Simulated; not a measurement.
## PbO (model cell, started as zinc blende), mode at q = (0, -0.5, -0.5) of 140.6i cm⁻¹, pattern of space group no. 31: energy from the parent against largest atomic shift, fitted and tested on a withheld row

System: PbO (model cell, started as zinc blende), mode at q = (0, -0.5, -0.5) of 140.6i cm⁻¹, pattern of space group no. 31, 2 Pb and 2 O in the cell. Cell as run: a = 3.940, b = 3.940, c = 5.572 Å, angles 90.0, 90.0, 90.0°, 4 atoms. From the study “What PbO (model cell, started as zinc blende) distorts into”.

Method: DFT PBEsol, scalar-relativistic, plane waves, PAW. Settings shared by all rows: cutoff 420 eV. Each path keeps the symmetry of its pattern, so a lower phase may lie along a pattern not tried. Spin-orbit coupling is left out, which can matter for the heavy elements here. The starting cell was built on a prototype and not taken from a measurement, so the phase need not exist.

Results; the value marked ? is withheld:

```tsv
largest atomic shift (Å)	energy from the parent (meV/atom)
0	0.00
0.04	-0.50
0.08	-1.93
0.14	?
0.22	-10.57
0.32	-12.80
0.45	5.14
```

Choose a law, fit it, and give the withheld energy from the parent (largest atomic shift = 0.14 Å).

**Law.** Measured from the parent, where it is zero, the energy is expanded in even powers of the amplitude, as for a mode whose two signs are alike. In symbols, E = c2 u² + c4 u⁴ + c6 u⁶, with energy from the parent in meV/atom.

**Fit.** Least squares on 5 rows gives c2 = -309.892, c4 = 1959.49 and c6 = -1500.31.

```tsv
largest atomic shift (Å)	computed	fit	computed − fit
0.04	-0.50	-0.491	-0.009
0.08	-1.93	-1.903	-0.027
0.22	-10.57	-10.579	0.009
0.32	-12.80	-12.797	-0.003
0.45	5.14	5.140	0.000
```

The quadratic term is negative, so the parent is unstable along this mode; the fit's minimum lies at u = 0.297 Å, 13.1 meV/atom down.

**Prediction.** At largest atomic shift = 0.14 Å the law predicts -5.332 meV/atom. The computed value is -5.37 meV/atom, 0.038 below the prediction (0.7 % of it). The row lies between fitted rows, so this is an interpolation. The miss is 2.8 times the rms residual of the fit, 0.013.

Wall times in the study that this comes from, which may hold more runs than are used here (PBEsol, PbO, cutoff 420 eV), all on 4 threads of Intel Xeon 6975P-C (Granite Rapids), shared host:

| run | atoms | k-mesh | q-mesh | runs | wall time |
| --- | --- | --- | --- | --- | --- |
| SCF | 2 | 6×6×6 | – | 1 | 0.31 s |
| cell relaxation | 2 | 10×10×10 | – | 1 | 4.1 s |
| cell relaxation | 2 | 12×12×12 | – | 1 | 1.4 s |
| DFPT phonons | 2 | 12×12×12 | – | 1 | 19 s |
| DFPT phonons | 2 | 12×12×12 | 4×4×4 | 1 | 2 min |
| SCF | 4 | 8×8×6 | – | 7 | 1.6 to 2.4 s each |

[Logs are printed without paths, hosts, clocks, repeated set-up lines and the standing remarks that a program may print on its own settings, such as how far it seeks lower states.]

[Hosts, paths, dates, database ids (printed as entryN), source tags and the programs' standing remarks are cut or masked in the printed files.]
